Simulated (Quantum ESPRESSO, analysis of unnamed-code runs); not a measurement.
# ΔSCF for V_B in BN (P6_3/mmc) (Quantum ESPRESSO), part 2 of 2

What does it cost to excite V_B (−1) in BN (P6_3/mmc), and how much of it does the lattice take up? Model: a cell of 96 host atoms with 1 B taken out.

Quantum ESPRESSO 7.5; Quantum ESPRESSO plane-wave DFT, PBE, GBRV 1.5 PBE potentials; Delta-SCF excited state of a defect supercell.

So far: The starting structure; Relaxation of the ground state.

## (3) Relaxation with one electron moved

Level of this step: Quantum ESPRESSO plane-wave DFT, PBE, GBRV 1.5 PBE potentials; Delta-SCF by typed occupations, relaxation of all atoms (Quantum ESPRESSO).

With occupations typed band by band, the forces are those of the excited state. The program orders bands by energy in each iteration, so the occupations follow the order, not the orbital.

One spin-down electron is taken from bands 189 to 190, in equal parts and put into bands 191 to 192, in equal parts; the levels lie 1.58 eV apart.

The input, pw.in:

```
&CONTROL
  calculation = 'relax'
  prefix = 'pwscf'
  outdir = './tmp'
  pseudo_dir = './pseudo'
  tprnfor = .true.
  disk_io = 'low'
  nstep = 90
  forc_conv_thr = 0.00047
  etot_conv_thr = 0.0001
/
&SYSTEM
  ibrav = 0
  nat = 95
  ntyp = 2
  ecutwfc = 45
  ecutrho = 360
  nbnd = 200
  occupations = 'from_input'
  nspin = 2
  starting_magnetization(1) = 0.1667
  starting_magnetization(2) = 0.1
  tot_charge = -1
  nosym = .true.
/
&ELECTRONS
  conv_thr = 1d-07
  electron_maxstep = 140
  mixing_beta = 0.25
  startingpot = 'file'
  startingwfc = 'file'
/
&IONS
  ion_dynamics = 'bfgs'
/
ATOMIC_SPECIES
B     10.8100 b_pbe_v1.4.uspp.F.UPF
N     14.0070 n_pbe_v1.2.uspp.F.UPF
CELL_PARAMETERS angstrom
   7.5120000000    4.3370560000    0.0000000000
  -7.5120000000    4.3370560000    0.0000000000
   0.0000000000    0.0000000000   13.3220000000
ATOMIC_POSITIONS crystal
B     -0.0003858571    0.3335319575    0.1276796596
B      0.1663033291    0.1668910550    0.1277237790
[... 33 atom lines left out ...]
N      0.3255039896    0.4928470634    0.3747997489
[... 16 atom lines left out ...]
B      0.6649861386   -0.0029581689    0.3748439606
[... 22 atom lines left out ...]
B      0.6640370431    0.5009452553    0.3747673674
B      0.8297404700    0.8323183635    0.3748741171
[... 3 atom lines left out ...]
N      0.4992817413    0.8404095695    0.3746559590
N      0.6730933794    0.6666336736    0.3749706371
[... 12 atom lines left out ...]
N      0.8330560432    0.5003124089    0.8748106443
K_POINTS gamma
OCCUPATIONS
1 1 1 1 1 1 1 1 1 1
1 1 1 1 1 1 1 1 1 1
1 1 1 1 1 1 1 1 1 1
1 1 1 1 1 1 1 1 1 1
1 1 1 1 1 1 1 1 1 1
1 1 1 1 1 1 1 1 1 1
1 1 1 1 1 1 1 1 1 1
1 1 1 1 1 1 1 1 1 1
1 1 1 1 1 1 1 1 1 1
1 1 1 1 1 1 1 1 1 1
1 1 1 1 1 1 1 1 1 1
1 1 1 1 1 1 1 1 1 1
1 1 1 1 1 1 1 1 1 1
1 1 1 1 1 1 1 1 1 1
1 1 1 1 1 1 1 1 1 1
1 1 1 1 1 1 1 1 1 1
1 1 1 1 1 1 1 1 1 1
1 1 1 1 1 1 1 1 1 1
1 1 1 1 1 1 1 1 1 1
1 1 0 0 0 0 0 0 0 0

1 1 1 1 1 1 1 1 1 1
1 1 1 1 1 1 1 1 1 1
1 1 1 1 1 1 1 1 1 1
1 1 1 1 1 1 1 1 1 1
1 1 1 1 1 1 1 1 1 1
1 1 1 1 1 1 1 1 1 1
1 1 1 1 1 1 1 1 1 1
1 1 1 1 1 1 1 1 1 1
1 1 1 1 1 1 1 1 1 1
1 1 1 1 1 1 1 1 1 1
1 1 1 1 1 1 1 1 1 1
1 1 1 1 1 1 1 1 1 1
1 1 1 1 1 1 1 1 1 1
1 1 1 1 1 1 1 1 1 1
1 1 1 1 1 1 1 1 1 1
1 1 1 1 1 1 1 1 1 1
1 1 1 1 1 1 1 1 1 1
1 1 1 1 1 1 1 1 1 1
1 1 1 1 1 1 1 1 0.5 0.5
0.5 0.5 0 0 0 0 0 0 0 0
```

Command:

```sh
> OMP_NUM_THREADS=1 mpirun -n 4 pw.x -in pw.in > pw.out
```

Output:

```text
[shortened: banners, details of potentials and solvers, and blank lines are left out]
[banner, memory and clock lines left out]
     gamma-point specific algorithms are used
     one sub-group per band group will be used
     bravais-lattice index     =            0
     lattice parameter (alat)  =      16.3917  a.u.
     unit-cell volume          =    5857.9631 (a.u.)^3
     number of atoms/cell      =           95
     number of atomic types    =            2
     number of electrons       =       382.00
     number of Kohn-Sham states=          200
     kinetic-energy cutoff     =      45.0000  Ry
     charge density cutoff     =     360.0000  Ry
     scf convergence threshold =      1.0E-07
     mixing beta               =       0.2500
     number of iterations used =            8  plain     mixing
     energy convergence thresh.=      1.0E-04
     force convergence thresh. =      4.7E-04
     Exchange-correlation= SLA  PW   PBE  PBE
                           (   1   4   3   4   0   0   0)
     nstep                     =           90
     crystal axes: (cart. coord. in units of alat)
               a(1) = (   0.866025   0.500000   0.000000 )
               a(2) = (  -0.866025   0.500000   0.000000 )
               a(3) = (   0.000000   0.000000   1.535835 )
     PseudoPot. # 1 for B  read from file:
     b_pbe_v1.4.uspp.F.UPF
     Pseudo is Ultrasoft + core correction, Zval =  3.0
     PseudoPot. # 2 for N  read from file:
     n_pbe_v1.2.uspp.F.UPF
     Pseudo is Ultrasoft + core correction, Zval =  5.0
     atomic species   valence    mass     pseudopotential
     B                 3.00    10.81000     B ( 1.00)
     N                 5.00    14.00700     N ( 1.00)
     Starting magnetic structure
     atomic species   magnetization
     B               0.167
     N               0.100
     No symmetry found
     site n.     atom                  positions (alat units)
         1        B      tau(   1) = (  -0.2891813   0.1665731   0.1960948  )
[...]
number of k points=     1
                       cart. coord. in units 2pi/alat
        k(    1) = (   0.0000000   0.0000000   0.0000000), wk =   1.0000000
     Dense  grid:   337883 G-vectors     FFT dimensions: ( 100, 100, 160)
     Smooth grid:   119325 G-vectors     FFT dimensions: (  72,  72, 108)
     Occupations read from input
      Spin-up
        1.0000   1.0000   1.0000   1.0000   1.0000   1.0000   1.0000   1.0000
[...]
Spin-down
        1.0000   1.0000   1.0000   1.0000   1.0000   1.0000   1.0000   1.0000
[...]
Generating pointlists ...
     new r_m :   0.0666 (alat units)  1.0910 (a.u.) for type    1
     new r_m :   0.0666 (alat units)  1.0910 (a.u.) for type    2
[...]
-13.5820 -13.2001 -13.1837 -12.2522 -12.0635 -12.0614 -12.0612 -12.0564
[...]
k = 0.0000 0.0000 0.0000 ( 14940 PWs)   bands (ev):
   -13.5819 -13.1998 -13.1824 -12.1708 -12.0634 -12.0613 -12.0610 -12.0563
[...]
highest occupied, lowest unoccupied level (ev):     7.3671    8.6330
!    total energy              =   -1274.74214834 Ry
     estimated scf accuracy    <       0.00000007 Ry
[...]
total magnetization       =     2.00 Bohr mag/cell
     absolute magnetization    =     2.16 Bohr mag/cell
     convergence has been achieved in  12 iterations
     Forces acting on atoms (cartesian axes, Ry/au):
     atom    1 type  1   force =     0.00001695    0.00030638   -0.00014557
[...]
Total force =     0.080057     Total SCF correction =     0.000615
[...]
number of scf cycles    =   1
     number of bfgs steps    =   0
     energy             new  =   -1274.7421483364 Ry
     new trust radius        =       0.0285357165 bohr
[...]
ATOMIC_POSITIONS (crystal)
B               -0.0003665689        0.3335500519        0.1276738774
[...]
Self-consistent Calculation
[...]
k = 0.0000 0.0000 0.0000 ( 14940 PWs)   bands (ev):
[...]
k = 0.0000 0.0000 0.0000 ( 14940 PWs)   bands (ev):
[...]
highest occupied, lowest unoccupied level (ev):     7.2668    8.6325
!    total energy              =   -1274.74534402 Ry
[...]
convergence has been achieved in   7 iterations
     Forces acting on atoms (cartesian axes, Ry/au):
[...]
Total force =     0.003114     Total SCF correction =     0.000045
[...]
number of scf cycles    =   6
     number of bfgs steps    =   5
     energy             old  =   -1274.7453291938 Ry
     energy             new  =   -1274.7453440236 Ry
     CASE: energy            _new < energy            _old
     new trust radius        =       0.0008438258 bohr
[...]
ATOMIC_POSITIONS (crystal)
[...]
Self-consistent Calculation
[...]
k = 0.0000 0.0000 0.0000 ( 14940 PWs)   bands (ev):
   -13.5831 -13.2006 -13.1842 -12.2581 -12.0645 -12.0623 -12.0623 -12.0573
[...]
k = 0.0000 0.0000 0.0000 ( 14940 PWs)   bands (ev):
   -13.5830 -13.2003 -13.1829 -12.1751 -12.0643 -12.0621 -12.0621 -12.0572
[...]
highest occupied, lowest unoccupied level (ev):     7.2656    8.6324
!    total energy              =   -1274.74534797 Ry
[...]
convergence has been achieved in   7 iterations
     Forces acting on atoms (cartesian axes, Ry/au):
     atom    1 type  1   force =     0.00001111    0.00006579   -0.00006279
[...]
Total force =     0.001727     Total SCF correction =     0.000022
[...]
bfgs converged in   7 scf cycles and   6 bfgs steps
[...]
End of BFGS Geometry Optimization
     Final energy             =   -1274.7453479725 Ry
[...]
ATOMIC_POSITIONS (crystal)
B               -0.0003459467        0.3335657001        0.1276401020
```

Relaxation path:

| step | energy less that of the first step (eV) |
| --- | --- |
| 0 | 0.0000 |
| 1 | -0.0315 |
| 2 | -0.0388 |
| 3 | -0.0415 |
| 4 | -0.0433 |
| 5 | -0.0435 |
| 6 | -0.0435 |

The atoms that moved most (Å):

| atom | dx | dy | dz | length |
| --- | --- | --- | --- | --- |
| B30 | -0.005 | 0.018 | -0.001 | 0.019 |
| B53 | -0.018 | -0.005 | 0.000 | 0.018 |
| B29 | 0.013 | -0.013 | 0.000 | 0.018 |
| B76 | 0.005 | 0.018 | 0.001 | 0.018 |
| B77 | 0.018 | -0.005 | 0.000 | 0.018 |
| B6 | -0.013 | -0.013 | 0.000 | 0.018 |
| N83 | 0.010 | 0.004 | 0.001 | 0.011 |
| N12 | -0.010 | 0.004 | -0.001 | 0.011 |

From the first step to the last the energy fell by 0.044 eV, and the largest move was 0.019 Å (B30 and 5 other atoms alike).

## (4) Single points along the line

The straight line between the two minima reduces the change of structure to one coordinate; points past both ends test how harmonic the wells are.

R(λ) = R₀ + λ (R₁ − R₀), centre of mass held: λ = 0 is the minimum of the ground state, λ = 1 that of the excited state. One of the runs, excited state at λ = 0:

pw.in, as its differences from that of step 3:

```diff
@@ -1,3 +1,3 @@
 &CONTROL
-  calculation = 'relax'
+  calculation = 'scf'
   prefix = 'pwscf'
@@ -7,5 +7,2 @@
   disk_io = 'low'
-  nstep = 90
-  forc_conv_thr = 0.00047
-  etot_conv_thr = 0.0001
 /
@@ -31,5 +28,2 @@
   startingwfc = 'file'
-/
-&IONS
-  ion_dynamics = 'bfgs'
 /
```

Output:

```text
[shortened: banners, details of potentials and solvers, and blank lines are left out]
[banner, memory and clock lines left out]
     gamma-point specific algorithms are used
     one sub-group per band group will be used
     bravais-lattice index     =            0
     lattice parameter (alat)  =      16.3917  a.u.
     unit-cell volume          =    5857.9631 (a.u.)^3
     number of atoms/cell      =           95
     number of atomic types    =            2
     number of electrons       =       382.00
     number of Kohn-Sham states=          200
     kinetic-energy cutoff     =      45.0000  Ry
     charge density cutoff     =     360.0000  Ry
     scf convergence threshold =      1.0E-07
     mixing beta               =       0.2500
     number of iterations used =            8  plain     mixing
     Exchange-correlation= SLA  PW   PBE  PBE
                           (   1   4   3   4   0   0   0)
     crystal axes: (cart. coord. in units of alat)
[...]
total energy              =   -1274.74217323 Ry
     estimated scf accuracy    <       0.05391425 Ry
     total magnetization       =     2.00 Bohr mag/cell
[...]
iteration #  9     ecut=    45.00 Ry     beta= 0.25
[...]
k = 0.0000 0.0000 0.0000 ( 14940 PWs)   bands (ev):
   -13.5821 -13.2001 -13.1837 -12.2523 -12.0636 -12.0615 -12.0612 -12.0564
[...]
k = 0.0000 0.0000 0.0000 ( 14940 PWs)   bands (ev):
   -13.5820 -13.1998 -13.1824 -12.1707 -12.0635 -12.0614 -12.0611 -12.0563
[...]
highest occupied, lowest unoccupied level (ev):     7.3676    8.6330
!    total energy              =   -1274.74214839 Ry
     estimated scf accuracy    <       0.00000005 Ry
[...]
total magnetization       =     2.00 Bohr mag/cell
     absolute magnetization    =     2.17 Bohr mag/cell
     convergence has been achieved in   9 iterations
     Forces acting on atoms (cartesian axes, Ry/au):
     atom    1 type  1   force =     0.00001822    0.00031406   -0.00014669
[...]
Total force =     0.080078     Total SCF correction =     0.000565
```

Energies over each state's relaxed minimum (eV):

| λ | Q (amu½ Å) | excited state | ground state |
| --- | --- | --- | --- |
| -0.4 | -0.078 | 0.0861 | 0.0076 |
| 0 | 0.000 | 0.0435 | 0.0000 |
| 0.5 | 0.097 | 0.0106 | 0.0113 |
| 1 | 0.195 | 0.0000 | 0.0452 |
| 1.4 | 0.273 | 0.0073 | 0.0885 |

## (5) Configuration-coordinate diagram

Each curve is fitted by a parabola E = ½ Ω² Q² through its minimum; S = relaxation energy / ħΩ.

ΔQ = 0.195 amu½ Å, ΔR = 0.057 Å, modal mass 11.7 amu.

| state | ħΩ (meV) | relaxation energy (eV) | S | largest miss (meV) |
| --- | --- | --- | --- | --- |
| excited state | 98.3 | 0.044 | 0.44 | 0.3 |
| ground state | 99.7 | 0.045 | 0.45 | 0.4 |

## (6) Summary of results

```json
{
  "relaxed excitation energy (PBE)": "1.49 eV",
  "vertical energy up": "1.53 eV",
  "vertical energy down": "1.44 eV",
  "ΔQ": "0.19 amu½ Å",
  "Huang–Rhys factor on the line (ground state)": "0.5"
}
```

The relaxed excitation costs 1.49 eV, with vertical energies of 1.53 eV up and 1.44 eV down. From the minimum of the ground state to that of the excited state the largest moves are about 0.02 Å, by 6 B atoms, 2.5 Å from the defect's centre. The vertical energy up is 0.04 eV below the difference of the two Kohn–Sham levels. Both levels gather near the centre or stand apart from the bands in the table of levels, so this is read as a transition between defect levels. The occupation is shared over close levels; a relaxation onto one of them, such as a Jahn–Teller distortion, wasn't tried, so ΔQ and S leave it out. No dipole was computed. Other multiplets of this configuration, such as singlets, are out of reach. Limits: one start from small random displacements, which can miss a deeper distorted minimum; one cell of 95 atoms at the zone centre, images 8.7 Å apart; that one point can miss the host's band edges, so a level near an edge may be bound by the sampling alone; PBE makes the gap too small and tends to spread out bound carriers.

[Logs are printed without paths, hosts, clocks, repeated set-up lines and the standing remarks that a program may print on its own settings, such as how far it seeks lower states.]

[Hosts, paths, dates, database ids (printed as entryN), source tags and the programs' standing remarks are cut or masked in the printed files.]
